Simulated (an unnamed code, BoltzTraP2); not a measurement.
# Band extrema and thermoelectric coefficients of PbO (invented, zincblende type), part 3 of 3

Wanted: the gap, valleys, effective masses and constant-relaxation-time transport of PbO (invented, zincblende type).

unnamed code; DFT PBE, scalar-relativistic, plane waves, PAW.

So far, gap on the ground-state mesh (eV): step 3 (rough relaxation) 0.520; step 5 (tighter thresholds) 0.521; step 7 (effective masses) 0.521. Also hole density-of-states mass at 300 K (m_e): step 8 (Boltzmann transport at constant relaxation time) 3.97.

## Step 9: The same bands in BoltzTraP2

A public code on the same bands checks the own sums.

This step: DFT PBE, scalar-relativistic, plane waves, PAW; rigid bands, constant relaxation time (BoltzTraP2 26.3.1).

Started as:

```console
btp2 -vv -n 2 interpolate -m 5 -e -0.2 -E 0.2 boltztrap.boltztrap
btp2 -vv -n 2 integrate interpolation.bt2 300:1000:300
```

Numbers of over 12 decimals in the logs are rounded to 6 here.

The program printed:

```text
[... loader messages cut ...]
INFO    │ successfully loaded a VASP calculation
INFO    │ Fermi energy: 0.277596
INFO    │ Number of independent second-order linear response tensors: 1
INFO    │ Nvalence (before BANDANA) = 20.0
INFO    │ BANDANA output
INFO    │ 7 0.123730 0.189972 True
INFO    │ 8 0.136254 0.189972 True
INFO    │ 9 0.189276 0.268018 True
INFO    │ 10 0.287169 0.458392 True
INFO    │ 11 0.386880 0.479512 True
INFO    │ 12 0.457231 0.479512 True
INFO    │ Nvalence (after BANDANA chops off low and high lying bands) = 6.0
INFO    │ there are 256 irreducible k points in the input
INFO    │ 1280 irreducible k points have been requested
INFO    │ 48 unique rotations
INFO    │ 61440 total k points in the sphere
INFO    │ 1522 irreducible k points have been generated
INFO    │ the interpolation took 0.526 s
INFO    │ about to save the results to <dir>
INFO    │ saving the results took 0.08 s
INFO    │ successfully loaded a BT2 calculation
INFO    │ Fermi energy: 0.277596
INFO    │ sucessfully loaded interpolation.bt2
INFO    │ rebuilding the bands took 0.775 s
INFO    │ computing the DOS took 0.475 s
INFO    │ smoothing the DOS took 0.000575 s
INFO    │ Temperatures: [300. 600. 900.]
INFO    │ Fermi level from DFT: 0.277596
INFO    │ Refined Fermi level: 0.277798
INFO    │ Intrinsic chemical potential for each T: [0.27779789 0.27779789 0.28111156]
INFO    │ Chemical potentials: [0.14983325 0.15030808 0.1507829  0.15125772 0.15173254 0.15220737
INFO    │  ...
INFO    │ computing the FD moments took 0.174 s
INFO    │ trace output file: interpolation.trace
INFO    │ conductivity/seebeck output file: interpolation.condtens
INFO    │ Hall coefficient output file: interpolation.halltens
INFO    │ JSON output file: interpolation.btj
```

Wall time 5.1 s (2 threads of Arm Neoverse V2, shared host); peak memory 0.48 GiB.

Resolved: 1.6 or more steps of the interpolation mesh to the thermal or Fermi wavevector, and some 400 points in the thermal shell; interpolated between the rows of .condtens and .halltens to the stated doping; x, y and z agree. Transport, by row:

| T (K) | doping (cm^-3, + holes) | mu - E_VBM (eV) | S x (uV/K) | sigma/tau x (1/(Ω m s)) | kappa_e/tau x (W/(m K s)) | R_H xyz, B along z (cm³/C) | resolved by the mesh |
| --- | --- | --- | --- | --- | --- | --- | --- |
| 300 | -1.00e21 | 0.9217 | -31.3 | 5.77e19 | 4.27e14 | -0.00634 | yes |
| 300 | -3.00e20 | 0.708 | -57 | 1.96e19 | 1.35e14 | -0.0206 | no |
| 300 | -1.00e20 | 0.6077 | -104.7 | 6.74e18 | 4.36e13 | -0.0625 | no |
| 300 | -3.00e19 | 0.5472 | -187.2 | 2.08e18 | 1.21e13 | -0.206 | no |
| 300 | -1.00e19 | 0.5098 | -273.3 | 7.02e17 | 3.97e12 | -0.616 | no |
| 300 | -1.00e18 | 0.4461 | -467.2 | 7.09e16 | 3.93e11 | -6.12 | no |
| 300 | 1.00e18 | 0.1366 | 672.4 | 2.77e16 | 1.56e11 | 5.41 | yes |
| 300 | 1.00e19 | 0.0766 | 474.5 | 2.77e17 | 1.56e12 | 0.541 | yes |
| 300 | 3.00e19 | 0.0473 | 380.8 | 8.30e17 | 4.68e12 | 0.18 | yes |
| 300 | 1.00e20 | 0.013 | 280.3 | 2.76e18 | 1.57e13 | 0.0538 | yes |
| 300 | 3.00e20 | -0.0238 | 194 | 8.20e18 | 4.75e13 | 0.0177 | yes |
| 300 | 1.00e21 | -0.0804 | 112.3 | 2.61e19 | 1.61e14 | 0.00518 | yes |
| 600 | -1.00e21 | 0.9152 | -53.8 | 5.81e19 | 8.18e14 | -0.00626 | yes |
| 600 | -3.00e20 | 0.6957 | -105.6 | 1.92e19 | 2.42e14 | -0.0207 | yes |
| 600 | -1.00e20 | 0.5831 | -177.3 | 6.59e18 | 7.83e13 | -0.0623 | no |
| 600 | -3.00e19 | 0.4996 | -270.3 | 2.01e18 | 2.38e13 | -0.207 | yes |
| 600 | -1.00e19 | 0.4371 | -355.2 | 6.86e17 | 1.10e13 | -0.606 | yes |
| 600 | -1.00e18 | 0.3455 | -329.6 | 1.42e17 | 1.82e13 | -2.41 | no |
| 600 | 1.00e18 | 0.3012 | 19.1 | 9.82e16 | 2.53e13 | -1.66 | yes |
| 600 | 1.00e19 | 0.212 | 516.5 | 2.63e17 | 1.17e13 | 0.412 | yes |
| 600 | 3.00e19 | 0.1553 | 465.1 | 7.52e17 | 1.05e13 | 0.167 | yes |
| 600 | 1.00e20 | 0.0913 | 367.4 | 2.48e18 | 2.52e13 | 0.0512 | yes |
| 600 | 3.00e20 | 0.0292 | 275.7 | 7.36e18 | 7.29e13 | 0.017 | yes |
| 600 | 1.00e21 | -0.0502 | 180 | 2.36e19 | 2.39e14 | 0.00495 | yes |
| 900 | -1.00e21 | 0.9046 | -78.5 | 5.76e19 | 1.16e15 | -0.00625 | yes |
| 900 | -3.00e20 | 0.6742 | -144.6 | 1.87e19 | 3.45e14 | -0.0208 | yes |
| 900 | -1.00e20 | 0.544 | -220.8 | 6.51e18 | 1.34e14 | -0.0612 | yes |
| 900 | -3.00e19 | 0.443 | -274.1 | 2.29e18 | 1.16e14 | -0.168 | yes |
| 900 | -1.00e19 | 0.3891 | -234.8 | 1.34e18 | 1.60e14 | -0.252 | yes |
| 900 | -1.00e18 | 0.3597 | -155.5 | 1.07e18 | 1.92e14 | -0.262 | no |
| 900 | 1.00e18 | 0.3531 | -130.7 | 1.03e18 | 1.99e14 | -0.256 | no |
| 900 | 1.00e19 | 0.3243 | 1.4 | 9.28e17 | 2.18e14 | -0.193 | yes |
| 900 | 3.00e19 | 0.2741 | 242.8 | 1.05e18 | 1.96e14 | -0.023 | yes |
| 900 | 1.00e20 | 0.1885 | 372.1 | 2.38e18 | 1.11e14 | 0.0375 | yes |
| 900 | 3.00e20 | 0.1001 | 314.2 | 6.75e18 | 1.15e14 | 0.0156 | yes |
| 900 | 1.00e21 | -0.0076 | 218.1 | 2.17e19 | 2.98e14 | 0.00468 | yes |

Where its mesh resolves the carriers it lies within 10 µV/K of the own sums, in the mean over directions.

## Step 10: Another input tried, k-mesh 12×12×12

In this try the input is made faulty on purpose, to show what that does.

An input tried on the way.

This step: DFT PBE, scalar-relativistic, plane waves, PAW (unnamed code).

Input file input.yaml:

```yaml
crystal:
  lattice:
    - [0.0, 2.8319046313, 2.8319046313]
    - [2.8319046313, 0.0, 2.8319046313]
    - [2.8319046313, 2.8319046313, 0.0]
  atoms:
    - { symbol: Pb, position: [0.0, 0.0, 0.0] }
    - { symbol: O, position: [0.75, 0.75, 0.75] }
kpoints:
  mp_grid: { grid: [12, 12, 12] }
hamiltonian:
  xc: pbe
scf:
  occupations: { method: fermi_dirac, width: 0.05, conduction_electrons: -0.2 }
output:
  forces: true
  stress: true
  eigenvalues: true
```

Started as:

```console
dft run input.yaml --threads 2 --pin off --max-ram 5120MiB --backend cpu --events-out ev --progress --plain --runs-dir out
```

The program printed:

```text
Error: invalid value for `scf.occupations.conduction_electrons`: must be finite and ≥ 0.01; got -0.2
```

The job ended after 0.01 s (2 threads; peak memory 0.31 GiB).

The program refused the input before any cycle.

The program's message: “Error: invalid value for `scf.occupations.conduction_electrons`: must be finite and ≥ 0.01; got -0.2”

The fault put into the input: a negative number of excited electrons.

## Step 11: Results

| Quantity | Value |
| --- | --- |
| gap | 0.521 eV, indirect |
| valence-band maximum | W |
| conduction-band minimum | X |
| electron masses (mₑ) | 0.387, 0.391, 0.391 |
| electron valleys | 3 |
| hole masses (mₑ) | 0.73, 0.73, 3 |
| hole valleys | 6 |
| Seebeck coefficient at 300 K, n-type 1e19 cm⁻³ (x, y, z) | -274, -274, -274 µV/K |
| Seebeck coefficient at 300 K, p-type 1e19 cm⁻³ (x, y, z) | 473, 473, 473 µV/K |

In words: PbO (invented, zincblende type) has an indirect gap of 0.52 eV at this level, from W to X, with conductivity masses of 0.39 mₑ (from the curvature) for electrons and 0.98 mₑ for holes. The conduction valley is nearly isotropic. At 1e20 cm⁻³ and 300 K the power factor over τ is larger for holes, by a factor of 2.8; equal relaxation times are assumed, which favours heavy bands. At low doping and high temperature, carriers excited across this gap cut the Seebeck coefficient and raise the Lorenz number. BoltzTraP2 and the finer own interpolation differ by 0 µV/K in the median over 27 shared points, 10 at most. Between 1e17 and 1e18 cm⁻³ the Seebeck coefficient of holes falls by 195 µV/K, the (k/e) ln 10 = 198 µV/K a decade of a non-degenerate gas. Semilocal functionals usually give gaps that are too small, and light masses that are too light along with them. Spin–orbit coupling is left out, which can shift and split bands of the heavier elements. The structure was built on a prototype and is not known to exist; its stability against other structures was not tested. An elastic constant combination is negative: this structure is mechanically unstable.

[Launcher and loader lines and one remark on files are left out of these logs.]

[Logs are printed without paths, hosts, clocks, repeated set-up lines and the standing remarks that a program may print on its own settings, such as how far it seeks lower states.]

[Hosts, paths, dates, database ids (printed as entryN), source tags and the programs' standing remarks are cut or masked in the printed files.]
